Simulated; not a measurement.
**Simulated STM of Ir(110)-(1x2)-Gd surface alloy**

What would an STM show on Ir(110)-(1x2)-Gd surface alloy at several biases?

Main program and level: unnamed code; plane-wave DFT, PBE-D3(BJ), built-in PAW, in the first sound run; inputs show where later runs differ.

Most raw output is cut from this account.

**1. Starting point**

The cell holds 10 atoms: 9 Ir and 1 Gd. Its edges and angles: a = 7.680 Å, b = 2.715 Å, c = 23.611 Å, α = 90.0°, β = 90.0°, γ = 90.0°. Vacuum lies along c.

**2. Relaxing the slab**

The structure is relaxed first, because levels and dipoles at a surface follow the positions of the outer atoms.

File input.yaml:

```yaml
crystal:
  lattice:
    - [7.68, 0.0, 0.0]
    - [0.0, 2.7152900398, 0.0]
    - [0.0, 0.0, 23.6105800795]
  atoms:
    - { symbol: Ir, position: [0.0, 0.0, 0.3600080969] }
    - { symbol: Ir, position: [0.5, 0.0, 0.3600080969] }
    - { symbol: Ir, position: [0.25, 0.5, 0.4175096498] }
    - { symbol: Ir, position: [0.75, 0.5, 0.4175096498] }
    - { symbol: Ir, position: [0.0, 0.0, 0.4750112027] }
    - { symbol: Ir, position: [0.5, 0.0, 0.4750112027] }
    - { symbol: Ir, position: [0.25, 0.5, 0.5325127556] }
    - { symbol: Ir, position: [0.75, 0.5, 0.5325127556] }
    - { symbol: Ir, position: [0.0, 0.0, 0.5900143085] }
    - { symbol: Gd, position: [0.5, 0.0, 0.6399919031], spin: 7.0 }
magnetization:
  spin_polarized: true
kpoints:
  mp_grid: { grid: [4, 10, 1] }
hamiltonian:
  xc: pbe
  dispersion: d3bj
scf:
  occupations: { method: fermi_dirac, width: 0.1 }
  convergence: { dr2_threshold: 1.0e-08 }
efield:
  axis: 3
  dipole_correction: true
  ramp_position: 0.97
  ramp_width: 0.06
relax:
  f_tol: 0.015
  max_steps: 90
  constraints: [{ sites: [0, 1, 2, 3] }]
output:
  write_potential: true
  write_density: true
  volumetric_format: npy
```

Launch:

```console
dft run input.yaml --threads 4 --pin off --max-ram 6144MiB --backend cpu --events-out ev --progress --plain --runs-dir out
```

Run time: 9.1 min. Hardware: 4 threads of Intel Xeon Platinum 8488C (Sapphire Rapids), shared host; peak memory 2.2 GiB; 34 min of CPU time.

Relaxation path:

| step | energy less that of the first step (eV) | largest force component (eV/Å) |
| --- | --- | --- |
| 1 | 0.0000 | 2.4178 |
| 2 | -0.6632 | 2.4128 |
| 3 | -1.1636 | 2.0463 |
| 4 | -1.5219 | 1.2374 |
| 5 | -1.6903 | 0.5536 |
| 6 | -1.7252 | 0.1172 |
| 7 | -1.7264 | 0.0142 |

Forces are held to the 4 operations that the run works with; a distortion that breaks them can't arise in this run.

The atoms that moved most (Å):

| atom | dx | dy | dz | length |
| --- | --- | --- | --- | --- |
| Gd10 | 0.000 | 0.000 | -0.873 | 0.873 |
| Ir9 | 0.000 | 0.000 | -0.135 | 0.135 |
| Ir5 | 0.000 | 0.000 | -0.121 | 0.121 |
| Ir7 | -0.014 | 0.000 | 0.046 | 0.048 |
| Ir8 | 0.014 | 0.000 | 0.046 | 0.048 |
| Ir6 | 0.000 | 0.000 | 0.012 | 0.012 |

The relaxed structure:

```cif
data_structure
_symmetry_space_group_name_H-M 'P 1'
_symmetry_Int_Tables_number 1
_cell_length_a 7.6800
_cell_length_b 2.7153
_cell_length_c 23.6106
_cell_angle_alpha 90.000
_cell_angle_beta 90.000
_cell_angle_gamma 90.000
_cell_volume 492.36
loop_
_atom_site_label
_atom_site_type_symbol
_atom_site_fract_x
_atom_site_fract_y
_atom_site_fract_z
_atom_site_occupancy
Ir1 Ir 0.00000 0.00000 0.36001 1
Ir2 Ir 0.50000 0.00000 0.36001 1
Ir3 Ir 0.25000 0.50000 0.41751 1
Ir4 Ir 0.75000 0.50000 0.41751 1
Ir5 Ir 0.00000 0.00000 0.46988 1
Ir6 Ir 0.50000 0.00000 0.47554 1
Ir7 Ir 0.24821 0.50000 0.53448 1
Ir8 Ir 0.75179 0.50000 0.53448 1
Ir9 Ir 0.00000 0.00000 0.58429 1
Gd10 Gd 0.50000 0.00000 0.60300 1
```

Numbers from this step:

```
energy at zero smearing        : -116749.0506 eV
total moment                   : 6.883 μB
work function, upper face      : 3.002 eV
work function, lower face      : 4.962 eV
dipole along the normal        : 0.2259 e·Å
step between the vacuum levels : -1.960 eV
```

Site moment by atom:

| atom | site moment (μB) |
| --- | --- |
| Ir1 | 0.00 |
| Ir2 | -0.06 |
| Ir3 | -0.01 |
| Ir4 | -0.01 |
| Ir5 | -0.02 |
| Ir6 | -0.05 |
| Ir7 | -0.04 |
| Ir8 | -0.04 |
| Ir9 | -0.04 |
| Gd10 | 6.95 |

The relaxation took 7 steps and lowered the energy by 1.7 eV; the largest force on the free atoms ends at 0.014 eV/Å.

The work function of the upper face is 3.00 eV.

**3. Band densities for the images**

This step: plane-wave DFT, PBE-D3(BJ), built-in PAW; Tersoff-Hamann images.

In the Tersoff-Hamann model the current follows the density of the states between the Fermi level and the bias, at the tip's place. That density is a faint tail, so the mesh is dense, empty bands are added and converged tightly, and narrow windows give the spectrum.

File input.yaml:

```yaml
crystal:
  lattice:
    - [7.68, 0.0, 0.0]
    - [0.0, 2.7152900398, 0.0]
    - [0.0, 0.0, 23.6105800795]
  atoms:
    - { symbol: Ir, position: [0.0, 0.0, 0.3600080969] }
    - { symbol: Ir, position: [0.5, 0.0, 0.3600080969] }
    - { symbol: Ir, position: [0.25, 0.5, 0.4175096498] }
    - { symbol: Ir, position: [0.75, 0.5, 0.4175096498] }
    - { symbol: Ir, position: [0.0, 0.0, 0.4698764] }
    - { symbol: Ir, position: [0.5, 0.0, 0.475540417] }
    - { symbol: Ir, position: [0.2482117395, 0.5, 0.5344762873] }
    - { symbol: Ir, position: [0.7517882605, 0.5, 0.5344762873] }
    - { symbol: Ir, position: [0.0, 0.0, 0.5842938929] }
    - { symbol: Gd, position: [0.5, 0.0, 0.6029966736], spin: 7.0 }
magnetization:
  spin_polarized: true
kpoints:
  mp_grid: { grid: [8, 22, 1] }
hamiltonian:
  xc: pbe
  dispersion: d3bj
scf:
  occupations: { method: fermi_dirac, width: 0.05 }
  convergence: { dr2_threshold: 1.0e-09 }
  n_extra_bands: 22
efield:
  axis: 3
  dipole_correction: true
  ramp_position: 0.97
  ramp_width: 0.06
output:
  band_densities:
    - { e_range: [-0.1, 0] }
    - { e_range: [-0.5, 0] }
    - { e_range: [-1.0, 0] }
    - { e_range: [0, 0.1] }
    - { e_range: [0, 0.5] }
    - { e_range: [0, 1.0] }
    - { e_range: [-2.0, -1.8] }
    - { e_range: [-1.8, -1.6] }
    - { e_range: [-1.6, -1.4] }
    - { e_range: [-1.4, -1.2] }
    - { e_range: [-1.2, -1.0] }
    - { e_range: [-1.0, -0.8] }
    - { e_range: [-0.8, -0.6] }
    - { e_range: [-0.6, -0.4] }
    - { e_range: [-0.4, -0.2] }
    - { e_range: [-0.2, 0.0] }
    - { e_range: [0.0, 0.2] }
    - { e_range: [0.2, 0.4] }
    - { e_range: [0.4, 0.6] }
    - { e_range: [0.6, 0.8] }
    - { e_range: [0.8, 1.0] }
    - { e_range: [1.0, 1.2] }
    - { e_range: [1.2, 1.4] }
    - { e_range: [1.4, 1.6] }
    - { e_range: [1.6, 1.8] }
    - { e_range: [1.8, 2.0] }
  band_residual_tolerance: 0.0001
  dos: { projected: true, e_range: [-5, 4] }
  write_potential: true
  write_density: true
  volumetric_format: npy
```

Wall time 7.4 min (4 threads); peak memory 4.1 GiB; 29 min of CPU time.

Numbers from this step:

```
energy at zero smearing        : -116749.0553 eV
total moment                   : 6.635 μB
work function, upper face      : 2.971 eV
work function, lower face      : 4.942 eV
dipole along the normal        : 0.2271 e·Å
decay constant at -0.1 V       : 0.8811 Å⁻¹
decay constant at -0.5 V       : 0.9050 Å⁻¹
decay constant at -1 V         : 0.9187 Å⁻¹
decay constant at +0.1 V       : 0.8372 Å⁻¹
decay constant at +0.5 V       : 0.8043 Å⁻¹
decay constant at +1 V         : 0.7634 Å⁻¹
step between the vacuum levels : -1.971 eV
```

Tip height over the top atom over a1 and a2. Constant current at the density 5.098e-04 e/Å^3, sample bias +1 V, tip polarisation 0.4 along the up spin.

Ten even steps from '0' (3.23 Å) to '9' (4.95 Å):
```
000134567899999999876543100
000134567899999999876543100
000134567899999999876543100
000134567899999999876543100
000134567899999999876543100
000134567899999999876543100
000134567899999999876543100
000134567899999999876543100
000134567899999999876543100
000134567899999999876543100
000134567899999999876543100
000134567899999999876543100
000134567899999999876543100
000134567899999999876543100
000134567899999999876543100
000134567899999999876543100
000134567899999999876543100
000134567899999999876543100
000134567899999999876543100
000134567899999999876543100
```
Columns: a1 from 0 to 0.963; rows upwards: a2 from 0 to 0.95.

Tip height over the top atom over a1 and a2. Constant current at the density 6.950e-05 e/Å^3, sample bias -0.1 V, tip polarisation 0.4 along the up spin.

Ten even steps from '0' (2.24 Å) to '9' (3.48 Å):
```
000012345789999998754321000
000012345789999998754321000
000012345789999998754321000
000012345789999998754321000
000011346789999998764311000
000011346789999998764311000
000011346789999998764311000
000011346789999998764311000
000011346789999998764311000
000011346789999998764311000
000011346789999998764311000
000011346789999998764311000
000011346789999998764311000
000011346789999998764311000
000011346789999998764311000
000012345789999998754321000
000012345789999998754321000
000012345789999998754321000
000012345789999998754321000
000012345789999998754321000
```
Columns: a1 from 0 to 0.963; rows upwards: a2 from 0 to 0.95.

Tip height over the top atom over a1 and a2. Constant current at the density 3.078e-04 e/Å^3, sample bias -0.5 V, tip polarisation 0.4 along the up spin.

Values in Å, 12 rows by 16 columns, each cell a mean:
```
2.58 2.59 2.62 2.69 2.84 3.04 3.22 3.33 3.35 3.30 3.15 2.96 2.77 2.65 2.60 2.58
2.57 2.58 2.61 2.69 2.85 3.05 3.24 3.34 3.37 3.31 3.16 2.97 2.77 2.65 2.60 2.58
2.56 2.57 2.60 2.69 2.86 3.06 3.25 3.36 3.38 3.32 3.18 2.98 2.78 2.64 2.59 2.57
2.55 2.56 2.59 2.68 2.87 3.08 3.27 3.37 3.40 3.34 3.20 3.00 2.78 2.63 2.57 2.56
2.55 2.55 2.58 2.68 2.87 3.09 3.28 3.38 3.41 3.35 3.21 3.01 2.78 2.62 2.56 2.55
2.54 2.55 2.57 2.68 2.87 3.10 3.29 3.39 3.41 3.36 3.21 3.01 2.79 2.62 2.56 2.54
2.54 2.55 2.58 2.68 2.87 3.09 3.28 3.39 3.41 3.36 3.21 3.01 2.79 2.62 2.56 2.55
2.55 2.56 2.58 2.68 2.87 3.08 3.27 3.38 3.40 3.35 3.20 3.00 2.78 2.63 2.57 2.55
2.56 2.57 2.59 2.68 2.86 3.07 3.26 3.36 3.39 3.33 3.19 2.99 2.78 2.63 2.58 2.56
2.57 2.58 2.61 2.69 2.85 3.06 3.24 3.35 3.37 3.31 3.17 2.98 2.77 2.64 2.59 2.57
2.57 2.59 2.61 2.69 2.84 3.04 3.23 3.33 3.36 3.30 3.16 2.97 2.77 2.65 2.60 2.58
2.58 2.59 2.62 2.69 2.84 3.04 3.22 3.33 3.35 3.29 3.15 2.96 2.77 2.65 2.61 2.58
```
Columns: a1 from 0 to 0.963; rows upwards: a2 from 0 to 0.95.

Tip height over the top atom over a1 and a2. Constant current at the density 2.051e-05 e/Å^3, sample bias -0.5 V, tip polarisation 0.4 along the up spin.

Ten even steps from '_' (4.08 Å) to '@' (4.78 Å):
```
______....::==++**##%%@@@@@@@@@@@@%%##**++==::....____
______....::==++**##%%@@@@@@@@@@@@%%##**++==::....____
______....::==++**##%%@@@@@@@@@@@@%%##**++==::....____
______....::==++**##%%@@@@@@@@@@@@%%##**++==::....____
______....--==++**##%%@@@@@@@@@@@@%%##**++==--....____
______....--==++**##%%@@@@@@@@@@@@%%##**++==--....____
______....--==++**##%%@@@@@@@@@@@@%%##**++==--....____
______....--==++**##%%@@@@@@@@@@@@%%##**++==--....____
______....--==++**##%%@@@@@@@@@@@@%%##**++==--....____
______....--==++**##%%@@@@@@@@@@@@%%##**++==--....____
______....--==++**##%%@@@@@@@@@@@@%%##**++==--....____
______....--==++**##%%@@@@@@@@@@@@%%##**++==--....____
______....--==++**##%%@@@@@@@@@@@@%%##**++==--....____
______....--==++**##%%@@@@@@@@@@@@%%##**++==--....____
______....--==++**##%%@@@@@@@@@@@@%%##**++==--....____
______....::==++**##%%@@@@@@@@@@@@%%##**++==::....____
______....::==++**##%%@@@@@@@@@@@@%%##**++==::....____
______....::==++**##%%@@@@@@@@@@@@%%##**++==::....____
______....::==++**##%%@@@@@@@@@@@@%%##**++==::....____
______....::==++**##%%@@@@@@@@@@@@%%##**++==::....____
```
Columns: a1 from 0 to 0.963; rows upwards: a2 from 0 to 0.95.

Density over a1 and a2. Constant height 4.5 Å over the top atom, sample bias -1 V.

Ten even steps from '_' (2.31 × 1e-5 e/Å³) to '@' (4.97 × 1e-5 e/Å³):
```
________....::--==++##%%@@@@@@@@%%##++==--::....______
________....::--==++##%%@@@@@@@@%%##++==--::....______
________....::--==++##%%@@@@@@@@%%##++==--::....______
________....::--==++##%%@@@@@@@@%%##++==--::....______
________....::--==++##%%@@@@@@@@%%##++==--::....______
________....::--==++##%%@@@@@@@@%%##++==--::....______
________....::--==**##%%@@@@@@@@%%##**==--::....______
________....::--==**##%%@@@@@@@@%%##**==--::....______
________....::--==**##%%@@@@@@@@%%##**==--::....______
________....::--==**##%%@@@@@@@@%%##**==--::....______
________....::--==**##%%@@@@@@@@%%##**==--::....______
________....::--==**##%%@@@@@@@@%%##**==--::....______
________....::--==**##%%@@@@@@@@%%##**==--::....______
________....::--==++##%%@@@@@@@@%%##++==--::....______
________....::--==++##%%@@@@@@@@%%##++==--::....______
________....::--==++##%%@@@@@@@@%%##++==--::....______
________....::--==++##%%@@@@@@@@%%##++==--::....______
________....::--==++##%%@@@@@@@@%%##++==--::....______
________....::--==++##%%@@@@@@@@%%##++==--::....______
________....::--==++##%%@@@@@@@@%%##++==--::....______
```
Columns: a1 from 0 to 0.963; rows upwards: a2 from 0 to 0.95.

Local density of states 4 A over the top atom against energy, zero at the Fermi level; values in e/(Å³ eV):

| energy (eV) | mean over the cell | over Gd (atom 10) | over Ir (atom 9) |
| --- | --- | --- | --- |
| -1.90 | 1.5e-5 | 2.0e-5 | 1.2e-5 |
| -1.70 | 2.6e-5 | 3.6e-5 | 2.0e-5 |
| -1.50 | 1.5e-5 | 2.5e-5 | 7.1e-6 |
| -1.30 | 2.3e-5 | 2.2e-5 | 2.4e-5 |
| -1.10 | 4.6e-5 | 3.0e-5 | 5.8e-5 |
| -0.90 | 8.5e-5 | 8.9e-5 | 8.8e-5 |
| -0.70 | 7.8e-5 | 9.5e-5 | 6.9e-5 |
| -0.50 | 6.1e-5 | 7.9e-5 | 5.1e-5 |
| -0.30 | 7.8e-5 | 1.3e-4 | 4.1e-5 |
| -0.10 | 1.3e-4 | 2.3e-4 | 4.9e-5 |
| -0.05 | 1.1e-4 | 2.1e-4 | 4.4e-5 |
| 0.05 | 2.7e-4 | 3.3e-4 | 2.4e-4 |
| 0.10 | 2.7e-4 | 3.7e-4 | 1.9e-4 |
| 0.30 | 3.1e-4 | 5.6e-4 | 1.5e-4 |
| 0.50 | 0.00103 | 0.00226 | 2.1e-4 |
| 0.70 | 0.00168 | 0.00396 | 2.0e-4 |
| 0.90 | 0.00158 | 0.00375 | 1.7e-4 |
| 1.10 | 0.00135 | 0.00300 | 1.9e-4 |
| 1.30 | 0.00133 | 0.00292 | 2.3e-4 |
| 1.50 | 0.00119 | 0.00245 | 2.6e-4 |
| 1.70 | 9.9e-4 | 0.00181 | 3.0e-4 |
| 1.90 | 9.0e-4 | 8.7e-4 | 6.0e-4 |

Table of spin polarisation of the vacuum states at 4 A by energy, zero at the Fermi level:

| energy (eV) | mean over the cell | over Gd (atom 10) | over Ir (atom 9) |
| --- | --- | --- | --- |
| -1.90 | 0.139 | 0.202 | 0.0319 |
| -1.70 | 0.124 | 0.154 | 0.0596 |
| -1.50 | -0.147 | -0.137 | -0.203 |
| -1.30 | 0.00823 | 0.121 | -0.0936 |
| -1.10 | 0.147 | 0.260 | 0.0849 |
| -0.90 | 0.280 | 0.449 | 0.117 |
| -0.70 | 0.0436 | 0.139 | -0.0973 |
| -0.50 | 0.464 | 0.585 | 0.314 |
| -0.30 | 0.258 | 0.327 | 0.153 |
| -0.10 | -0.0233 | 0.171 | -0.522 |
| -0.05 | 0.312 | 0.555 | -0.272 |
| 0.05 | 0.187 | 0.334 | 0.0400 |
| 0.10 | 0.407 | 0.570 | 0.160 |
| 0.30 | 0.393 | 0.538 | -0.0352 |
| 0.50 | 0.642 | 0.736 | 0.0875 |
| 0.70 | 0.640 | 0.678 | 0.301 |
| 0.90 | -0.118 | -0.0927 | -0.425 |
| 1.10 | -0.747 | -0.760 | -0.658 |
| 1.30 | -0.769 | -0.814 | -0.503 |
| 1.50 | -0.685 | -0.828 | -0.244 |
| 1.70 | -0.457 | -0.642 | -0.0741 |
| 1.90 | -0.0536 | -0.540 | 0.164 |

States from -0.1 to 0 eV. Planar mean of the window's density against height over the top atom:

| height over the top atom (Å) | planar mean of the window's density (e/Å³) |
| --- | --- |
| 1.50 | 5.5e-4 |
| 1.75 | 4.0e-4 |
| 2.00 | 2.9e-4 |
| 2.25 | 2.0e-4 |
| 2.50 | 1.4e-4 |
| 2.75 | 9.3e-5 |
| 3.00 | 6.2e-5 |
| 3.25 | 4.1e-5 |
| 3.50 | 2.7e-5 |
| 3.75 | 1.7e-5 |
| 4.00 | 1.1e-5 |
| 4.25 | 7.1e-6 |
| 4.50 | 4.5e-6 |
| 4.75 | 2.9e-6 |
| 5.00 | 1.8e-6 |
| 5.25 | 1.1e-6 |
| 5.50 | 7.2e-7 |
| 5.75 | 4.5e-7 |
| 6.00 | 2.8e-7 |
| 6.25 | 1.8e-7 |
| 6.50 | 1.1e-7 |
| 6.75 | 6.9e-8 |
| 7.00 | 4.3e-8 |
| 7.25 | 2.7e-8 |

Projected DOS per atom over height of the atomic layer and energy from the Fermi level. Layers: Ir2 Ir2 Ir2 Ir2 GdIr from below.

Ten even steps from '0' (0.2 states/eV) to '9' (5.7 states/eV), each cell a mean:
```
00001
00001
00001
00001
00001
00002
01119
22216
21113
21111
21111
21121
21112
21111
31112
21111
21121
22221
21121
12129
12116
11111
```
Columns: height of the atomic layer (Å) from 8.5 to 14.0 (not evenly spaced); rows upwards: energy from the Fermi level (eV) from -4.97 to 3.78.

Site moment by atom:

| atom | site moment (μB) |
| --- | --- |
| Ir1 | -0.01 |
| Ir2 | -0.17 |
| Ir3 | -0.03 |
| Ir4 | -0.03 |
| Ir5 | -0.02 |
| Ir6 | -0.09 |
| Ir7 | -0.05 |
| Ir8 | -0.05 |
| Ir9 | -0.05 |
| Gd10 | 6.95 |

Spin density in the ca plane at fractional y = 0.000, with atoms of Ir and Gd within 0.2 Å of it.

Values in units of 1e0 e/Å³, 11 rows by 16 columns, each cell a mean:
```
 0.0  0.0  0.0  0.0  0.0  0.0  0.0  0.0  0.0  0.0  0.0  0.0  0.0  0.0  0.0  0.0
 0.0  0.0  0.0  0.0  0.0  0.0  0.0  0.0  0.0  0.0  0.0  0.0  0.0  0.0  0.0  0.0
 0.0  0.0  0.0  0.0  0.0  0.0  0.0  0.0  0.0  0.0  0.0  0.0  0.0  0.0  0.0  0.0
 0.0  0.0  0.0  0.0  0.0  0.0  0.0  0.0  0.0  0.0  0.0  0.0  0.0  0.0  0.0  0.0
 0.0  0.0  0.0  0.0  0.0  0.0  0.0  0.2  2.5  0.1  0.0  0.0  0.0  0.0  0.0  0.0
 0.0 -0.1 -0.1 -0.1  0.0  0.0  0.0  0.6  8.4  0.3  0.0  0.0  0.0  0.0  0.0  0.0
 0.0  0.0  0.0  0.0  0.0  0.0  0.0  0.1  0.9  0.0  0.0  0.0  0.0  0.0  0.0  0.0
 0.0  0.0  0.0  0.0  0.0  0.0  0.0  0.0  0.0  0.0  0.0  0.0  0.0  0.0  0.0  0.0
 0.0  0.0  0.0  0.0  0.0  0.0  0.0  0.0  0.0  0.0  0.0  0.0  0.0  0.0  0.0  0.0
 0.0  0.0  0.0  0.0  0.0  0.0  0.0  0.0  0.0  0.0  0.0  0.0  0.0  0.0  0.0  0.0
 0.0  0.0  0.0  0.0  0.0  0.0  0.0  0.0  0.0  0.0  0.0  0.0  0.0  0.0  0.0  0.0
```
Columns run along c (16.0 Å, from fractional 0.25 to 0.93 of the cell), rows up along a (7.7 Å). Atoms in or near the plane, at fractional coordinates: Ir at (0.36, 0.00), Ir at (0.36, 0.50), Ir at (0.47, 0.00), Ir at (0.48, 0.50), Ir at (0.58, 0.00), Gd at (0.60, 0.50).

[end of part 1 of 2]

[Logs are printed without paths, hosts, clocks, repeated set-up lines and the standing remarks that a program may print on its own settings, such as how far it seeks lower states.]

[Hosts, paths, dates, database ids (printed as entryN), source tags and the programs' standing remarks are cut or masked in the printed files.]
